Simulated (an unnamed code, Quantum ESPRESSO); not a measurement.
# STM maps of Y2COS MXene, 1 layer, part 2 of 4

What would a tunnelling microscope show on Y2COS MXene, 1 layer at either bias?

Quantum ESPRESSO 7.5; plane-wave DFT, PBE, GBRV ultrasoft pseudopotentials; geometry and cross-check by the unnamed code with PAW datasets.

So far. Step 2 (Relaxation with the unnamed code): The relaxation lowers the energy by 294 meV an atom.

## (3) SCF with pw.x

The faces differ, yet the run goes without a dipole correction: the window maps sit close to the surface, but its vacuum levels are no clean work functions.

Level of this step: plane-wave DFT, PBE, GBRV ultrasoft pseudopotentials (Quantum ESPRESSO 7.5).

Input file scf.in:

```
&control
  prefix = 'scf'
  outdir = './out'
  pseudo_dir = './pseudo'
  calculation = 'scf'
  tprnfor = .true.
/
&system
  ibrav = 0
  nat = 5
  ntyp = 4
  ecutwfc = 40
  ecutrho = 200
  occupations = 'smearing'
  smearing = 'gaussian'
  degauss = 0.01
/
&electrons
  conv_thr = 1e-07
  mixing_beta = 0.4
  electron_maxstep = 120
  mixing_mode = 'local-TF'
/
ATOMIC_SPECIES
  S   32.0600  s_pbe_v1.4.uspp.F.UPF
  Y   88.9058  y_pbe_v1.4.uspp.F.UPF
  C   12.0110  c_pbe_v1.2.uspp.F.UPF
  O   15.9990  o_pbe_v1.2.uspp.F.UPF
CELL_PARAMETERS angstrom
  3.47776000001999 0.00000000000000 0.00000000000000
  -1.73888000001000 3.01182850828268 0.00000000000000
  0.00000000000000 0.00000000000000 21.89722030950000
ATOMIC_POSITIONS crystal
  S   0.333333333333 0.666666666667 0.365760642526
  Y   0.666666666667 0.333333333333 0.445469342497
  C   -0.000000000000 0.000000000000 0.509884015675
  Y   0.333333333333 0.666666666667 0.593688202045
  O   0.666666666667 0.333333333333 0.628668202257
K_POINTS automatic
  12 12 1 0 0 0
```

On the command line:

```
> OMP_NUM_THREADS=1 mpirun -n 4 pw.x -nk 4 -in scf.in > scf.out
```

The program printed:

```text
Program PWSCF v.7.5 starts
[citation notice left out]

     Parallel version (MPI & OpenMP), running on       4 processor cores
     Number of MPI processes:                 4
     Threads/MPI process:                     1

     MPI processes distributed on     1 nodes
[...]
Current dimensions of program PWSCF are:
     Max number of different atomic species (ntypx) = 10
     Max number of k-points (npk) =  40000
     Max angular momentum in pseudopotentials (lmaxx) =  4
     Message from routine setup:
     using ibrav=0 with symmetry is DISCOURAGED, use correct ibrav instead

     K-points division:     npool     =       4
     Subspace diagonalization in iterative solution of the eigenvalue problem:
     a serial algorithm will be used

     G-vector sticks info
     --------------------
     sticks:   dense  smooth     PW     G-vecs:    dense   smooth      PW
     Sum         595     475    151                74017    52841    8893

     Using Slab Decomposition

     bravais-lattice index     =            0
     lattice parameter (alat)  =       6.5720  a.u.
     unit-cell volume          =    1547.8021 (a.u.)^3
     number of atoms/cell      =            5
     number of atomic types    =            4
     number of electrons       =        38.00
     number of Kohn-Sham states=           23
     kinetic-energy cutoff     =      40.0000  Ry
     charge density cutoff     =     200.0000  Ry
     scf convergence threshold =      1.0E-07
     mixing beta               =       0.4000
     number of iterations used =            8  local-TF  mixing
     Exchange-correlation= SLA  PW   PBE  PBE
                           (   1   4   3   4   0   0   0)

     celldm(1)=   6.572014  celldm(2)=   0.000000  celldm(3)=   0.000000
     celldm(4)=   0.000000  celldm(5)=   0.000000  celldm(6)=   0.000000

     crystal axes: (cart. coord. in units of alat)
               a(1) = (   1.000000   0.000000   0.000000 )
               a(2) = (  -0.500000   0.866025   0.000000 )
               a(3) = (   0.000000   0.000000   6.296358 )

     reciprocal axes: (cart. coord. in units 2 pi/alat)
               b(1) = (  1.000000  0.577350 -0.000000 )
               b(2) = (  0.000000  1.154701  0.000000 )
               b(3) = (  0.000000 -0.000000  0.158822 )

     PseudoPot. # 1 for S  read from file:
     ./pseudo/s_pbe_v1.4.uspp.F.UPF
     Pseudo is Ultrasoft + core correction, Zval =  6.0
     Generated by new atomic code, or converted to UPF format
     Using radial grid of  907 points,  6 beta functions with:
                l(1) =   0
                l(2) =   0
                l(3) =   1
                l(4) =   1
                l(5) =   2
                l(6) =   2
     Q(r) pseudized with  8 coefficients,  rinner =    1.300   1.300   1.300
                                                       1.300   1.300

     PseudoPot. # 2 for Y  read from file:
     ./pseudo/y_pbe_v1.4.uspp.F.UPF
     Pseudo is Ultrasoft + core correction, Zval = 11.0
     Generated by new atomic code, or converted to UPF format
     Using radial grid of  885 points,  6 beta functions with:
                l(1) =   0
                l(2) =   0
                l(3) =   1
                l(4) =   1
                l(5) =   2
                l(6) =   2
     Q(r) pseudized with  8 coefficients,  rinner =    1.200   1.200   1.200
                                                       1.200   1.200

     PseudoPot. # 3 for C  read from file:
     ./pseudo/c_pbe_v1.2.uspp.F.UPF
     Pseudo is Ultrasoft + core correction, Zval =  4.0
     Generated by new atomic code, or converted to UPF format
     Using radial grid of  721 points,  4 beta functions with:
                l(1) =   0
                l(2) =   0
                l(3) =   1
                l(4) =   1
     Q(r) pseudized with  8 coefficients,  rinner =    1.100   1.100   1.100

     PseudoPot. # 4 for O  read from file:
     ./pseudo/o_pbe_v1.2.uspp.F.UPF
     Pseudo is Ultrasoft + core correction, Zval =  6.0
     Generated by new atomic code, or converted to UPF format
     Using radial grid of  737 points,  5 beta functions with:
                l(1) =   0
                l(2) =   0
                l(3) =   1
                l(4) =   1
                l(5) =   2
     Q(r) pseudized with  8 coefficients,  rinner =    0.900   0.900   0.900
                                                       0.900   0.900

     atomic species   valence    mass     pseudopotential
     S                 6.00    32.06000     S ( 1.00)
     Y                11.00    88.90580     Y ( 1.00)
     C                 4.00    12.01100     C ( 1.00)
     O                 6.00    15.99900     O ( 1.00)

      6 Sym. Ops. (no inversion) found

   Cartesian axes

     site n.     atom                  positions (alat units)
         1        S      tau(   1) = (  -0.0000000   0.5773503   2.3029598  )
         2        Y      tau(   2) = (   0.5000000   0.2886751   2.8048342  )
         3        C      tau(   3) = (   0.0000000   0.0000000   3.2104121  )
         4        Y      tau(   4) = (  -0.0000000   0.5773503   3.7380732  )
         5        O      tau(   5) = (   0.5000000   0.2886751   3.9583198  )

     number of k points=    19  Gaussian smearing, width (Ry)=  0.0100
                       cart. coord. in units 2pi/alat
        k(    1) = (   0.0000000   0.0000000   0.0000000), wk =   0.0138889
        k(    2) = (   0.0000000   0.0962250   0.0000000), wk =   0.0833333
        k(    3) = (   0.0000000   0.1924501   0.0000000), wk =   0.0833333
        k(    4) = (   0.0000000   0.2886751   0.0000000), wk =   0.0833333
        k(    5) = (   0.0000000   0.3849002   0.0000000), wk =   0.0833333
        k(    6) = (   0.0000000   0.4811252   0.0000000), wk =   0.0833333
        k(    7) = (   0.0000000  -0.5773503   0.0000000), wk =   0.0416667
        k(    8) = (   0.0833333   0.1443376   0.0000000), wk =   0.0833333
        k(    9) = (   0.0833333   0.2405626   0.0000000), wk =   0.1666667
        k(   10) = (   0.0833333   0.3367877   0.0000000), wk =   0.1666667
[...]
k(   19) = (   0.3333333   0.5773503   0.0000000), wk =   0.0277778

     Dense  grid:    74017 G-vectors     FFT dimensions: (  30,  30, 192)

     Smooth grid:    52841 G-vectors     FFT dimensions: (  27,  27, 180)

     Initial potential from superposition of free atoms

     starting charge      37.9910, renormalised to      38.0000

[...]
estimated scf accuracy    <       0.10327121 Ry

     iteration #  4     ecut=    40.00 Ry     beta= 0.40
[...]
total energy              =    -253.81175256 Ry
     estimated scf accuracy    <       0.04813591 Ry

     iteration #  5     ecut=    40.00 Ry     beta= 0.40
[...]
total energy              =    -253.81406753 Ry
     estimated scf accuracy    <       0.01193321 Ry

     iteration #  6     ecut=    40.00 Ry     beta= 0.40
[...]
negative rho (up, down):  1.079E-05 0.000E+00

[...]
total energy              =    -253.81182589 Ry
     estimated scf accuracy    <       0.00989971 Ry

     iteration #  7     ecut=    40.00 Ry     beta= 0.40
[...]
negative rho (up, down):  1.304E-05 0.000E+00

[...]
total energy              =    -253.81254595 Ry
     estimated scf accuracy    <       0.00449228 Ry

     iteration #  8     ecut=    40.00 Ry     beta= 0.40
[...]
negative rho (up, down):  1.015E-05 0.000E+00

[...]
total energy              =    -253.81178297 Ry
     estimated scf accuracy    <       0.00382059 Ry

     iteration #  9     ecut=    40.00 Ry     beta= 0.40
[...]
negative rho (up, down):  5.065E-03 0.000E+00

[...]
total energy              =    -253.81163000 Ry
     estimated scf accuracy    <       0.00409014 Ry

     iteration # 10     ecut=    40.00 Ry     beta= 0.40
[...]
negative rho (up, down):  7.086E-03 0.000E+00

[...]
total energy              =    -253.81087978 Ry
     estimated scf accuracy    <       0.00225557 Ry

     iteration # 11     ecut=    40.00 Ry     beta= 0.40
[...]
negative rho (up, down):  7.086E-03 0.000E+00

[...]
total energy              =    -253.81107577 Ry
     estimated scf accuracy    <       0.00058972 Ry

     iteration # 12     ecut=    40.00 Ry     beta= 0.40
[...]
negative rho (up, down):  4.958E-03 0.000E+00

[...]
total energy              =    -253.81106566 Ry
     estimated scf accuracy    <       0.00022211 Ry

     iteration # 13     ecut=    40.00 Ry     beta= 0.40
[...]
negative rho (up, down):  1.306E-03 0.000E+00

[...]
total energy              =    -253.81103888 Ry
     estimated scf accuracy    <       0.00008221 Ry

     iteration # 14     ecut=    40.00 Ry     beta= 0.40
[...]
negative rho (up, down):  4.692E-04 0.000E+00

[...]
total energy              =    -253.81105353 Ry
     estimated scf accuracy    <       0.00007275 Ry

     iteration # 15     ecut=    40.00 Ry     beta= 0.40
[...]
negative rho (up, down):  4.240E-04 0.000E+00

[...]
total energy              =    -253.81105211 Ry
     estimated scf accuracy    <       0.00001829 Ry

     iteration # 16     ecut=    40.00 Ry     beta= 0.40
[...]
negative rho (up, down):  3.230E-04 0.000E+00

[...]
total energy              =    -253.81105829 Ry
     estimated scf accuracy    <       0.00000511 Ry

     iteration # 17     ecut=    40.00 Ry     beta= 0.40
[...]
negative rho (up, down):  2.287E-04 0.000E+00

[...]
total energy              =    -253.81105949 Ry
     estimated scf accuracy    <       0.00000194 Ry

     iteration # 18     ecut=    40.00 Ry     beta= 0.40
[...]
negative rho (up, down):  3.342E-04 0.000E+00

[...]
total energy              =    -253.81105969 Ry
     estimated scf accuracy    <       0.00000113 Ry

     iteration # 19     ecut=    40.00 Ry     beta= 0.40
[...]
negative rho (up, down):  3.829E-04 0.000E+00

[...]
total energy              =    -253.81105964 Ry
     estimated scf accuracy    <       0.00000037 Ry

     iteration # 20     ecut=    40.00 Ry     beta= 0.40
[...]
negative rho (up, down):  4.051E-04 0.000E+00

[...]
total energy              =    -253.81105959 Ry
     estimated scf accuracy    <       0.00000045 Ry

     iteration # 21     ecut=    40.00 Ry     beta= 0.40
[...]
negative rho (up, down):  3.650E-04 0.000E+00

[...]
End of self-consistent calculation

          k = 0.0000 0.0000 0.0000 (  6671 PWs)   bands (ev):

   -41.2313 -41.0868 -21.6624 -21.3193 -21.0246 -21.0246 -20.8981 -20.8981
   -17.0401 -12.1328  -9.2288  -3.7829  -3.7829  -3.7665  -2.9781  -1.0689
    -1.0689  -0.9096   0.4797   0.4797   3.0505   3.7920   3.7920

          k = 0.0000 0.0962 0.0000 (  6677 PWs)   bands (ev):

   -41.2253 -41.0819 -21.6597 -21.3256 -21.1007 -21.0379 -20.9521 -20.9087
   -16.9592 -12.0754  -9.2099  -3.9114  -3.7207  -3.5788  -2.9154  -1.4940
    -1.0556  -0.5778   0.0648   0.3490   3.1048   3.6827   3.9493

          k = 0.0000 0.1925 0.0000 (  6651 PWs)   bands (ev):

   -41.2089 -41.0685 -21.6986 -21.3850 -21.2000 -21.0920 -21.0740 -20.9377
   -16.7676 -11.9228  -9.1485  -3.9622  -3.5531  -3.3564  -2.7980  -1.8643
    -1.0478  -0.8912  -0.3912   0.0799   2.8528   3.7915   4.2955

          k = 0.0000 0.2887 0.0000 (  6607 PWs)   bands (ev):

   -41.1863 -41.0500 -21.9014 -21.4126 -21.2906 -21.1813 -21.1226 -20.9770
   -16.5613 -11.7252  -9.0340  -3.9633  -3.3316  -3.1142  -2.7444  -2.2267
    -1.5524  -1.1140  -0.5898  -0.1302   2.4106   4.0120   4.4349

          k = 0.0000 0.3849 0.0000 (  6594 PWs)   bands (ev):

   -41.1636 -41.0315 -22.1595 -21.4863 -21.3441 -21.1704 -21.1618 -21.0159
   -16.4051 -11.5420  -8.8696  -3.9823  -3.1233  -3.0692  -2.8497  -2.5671
    -1.5973  -1.2532  -0.8997  -0.2133   2.0638   4.0741   4.7810

          k = 0.0000 0.4811 0.0000 (  6592 PWs)   bands (ev):

   -41.1469 -41.0179 -22.3457 -21.6089 -21.2981 -21.2050 -21.1444 -21.0442
   -16.3169 -11.4187  -8.7034  -4.0838  -3.5479  -2.9831  -2.6368  -2.4136
    -1.7962  -1.3766  -0.9868  -0.2271   1.8470   4.1501   4.9785

[...]
the Fermi energy is    -0.6314 ev

!    total energy              =    -253.81105973 Ry
     estimated scf accuracy    <       0.00000003 Ry
     smearing contrib. (-TS)   =      -0.00215863 Ry
     internal energy E=F+TS    =    -253.80890110 Ry

     The total energy is F=E-TS. E is the sum of the following terms:
     one-electron contribution =   -1530.97331607 Ry
     hartree contribution      =     770.20709038 Ry
     xc contribution           =     -74.23883113 Ry
     ewald contribution        =     581.19615573 Ry

     convergence has been achieved in  21 iterations

     negative rho (up, down):  3.650E-04 0.000E+00

     Forces acting on atoms (cartesian axes, Ry/au):

     atom    1 type  1   force =     0.00000000    0.00000000    0.00025836
     atom    2 type  2   force =     0.00000000    0.00000000   -0.00010111
     atom    3 type  3   force =     0.00000000    0.00000000   -0.00028380
     atom    4 type  2   force =     0.00000000    0.00000000   -0.00052328
     atom    5 type  4   force =     0.00000000    0.00000000    0.00064984

     Total force =     0.000924     Total SCF correction =     0.000330
     SCF correction compared to forces is large: reduce conv_thr to get better values

[...]
=------------------------------------------------------------------------------=
   JOB DONE.
=------------------------------------------------------------------------------=
```

Read from the output:

```
free energy             : -3453.2754 eV
energy at zero smearing : -3453.2607 eV
Fermi energy            : -0.6314 eV
```

## (4) Electrostatic potential

The electrostatic potential (plot_num = 11) is written and averaged over planes.

Input file pot.in:

```
&inputpp
  prefix = 'scf'
  outdir = './out'
  filplot = 'pot.dat'
  plot_num = 11
/
```

On the command line:

```
> OMP_NUM_THREADS=1 mpirun -n 4 pp.x -in pot.in > pot.out
```

The program printed:

```text
[banner, memory and clock lines left out]
Program POST-PROC v.7.5 starts

          URL

     ./out/scf.save/

     IMPORTANT: XC functional enforced from input :
     Exchange-correlation= PBE
                           (   1   4   3   4   0   0   0)
     Any further DFT definition will be discarded
     Please, verify this is what you really want

     negative rho (up, down):  3.650E-04 0.000E+00

     Calling punch_plot, plot_num =  11
     Writing data to file  pot.dat
     Message from routine chdens:
     namelist plot not found or invalid, exiting
```

This step gave:

| Property | Result |
| --- | --- |
| slope of the potential above | 0.07421 eV/Å |
| upper vacuum line continued to the top atoms, over the Fermi level | 5.679 eV |
| slope of the potential below | 0.07422 eV/Å |
| lower vacuum line continued to the bottom atoms, over the Fermi level | 6.876 eV |

The potential energy, planar mean oscillates, so the rows of the table below give means over windows of 1 Å about each position, cut where the curve ends. Its maxima inside the range that stand out by 2 % of the span (Å: eV): 8.8: -2.18, 10.7: -3.33, 11.9: 0.330. Its minima: 8.1: -9.21, 9.8: -20.4, 11.1: -5.14, 13.0: -20.7.

Electrostatic potential energy of an electron; zero at the Fermi level. Table of potential energy, planar mean by z; means over each step:

| z (Å) | potential energy, planar mean (eV) |
| --- | --- |
| 0 | 6.30 |
| 1 | 6.36 |
| 2 | 6.43 |
| 3 | 6.50 |
| 4 | 6.58 |
| 5 | 6.65 |
| 6 | 6.62 |
| 7 | 4.22 |
| 8 | -6.77 |
| 9 | -6.70 |
| 10 | -15.0 |
| 11 | -4.06 |
| 12 | -2.27 |
| 13 | -17.5 |
| 14 | -4.83 |
| 15 | 5.17 |
| 16 | 5.82 |
| 17 | 5.92 |
| 18 | 5.99 |
| 19 | 6.07 |
| 20 | 6.14 |
| 21 | 6.22 |

The vacuum slopes by 74 meV/Å, alike on both sides: the field of the images of an uncorrected polar slab, so these levels are no clean work functions.

[end of part 2 of 4]

[Logs are printed without paths, hosts, clocks, repeated set-up lines and the standing remarks that a program may print on its own settings, such as how far it seeks lower states.]

[Hosts, paths, dates, database ids (printed as entryN), source tags and the programs' standing remarks are cut or masked in the printed files.]

[Maps of the electrostatic potential energy from the unnamed code leave out the sawtooth potential of an applied field or a dipole correction, so their vacuum need not be flat; planar profiles and work functions include it.]
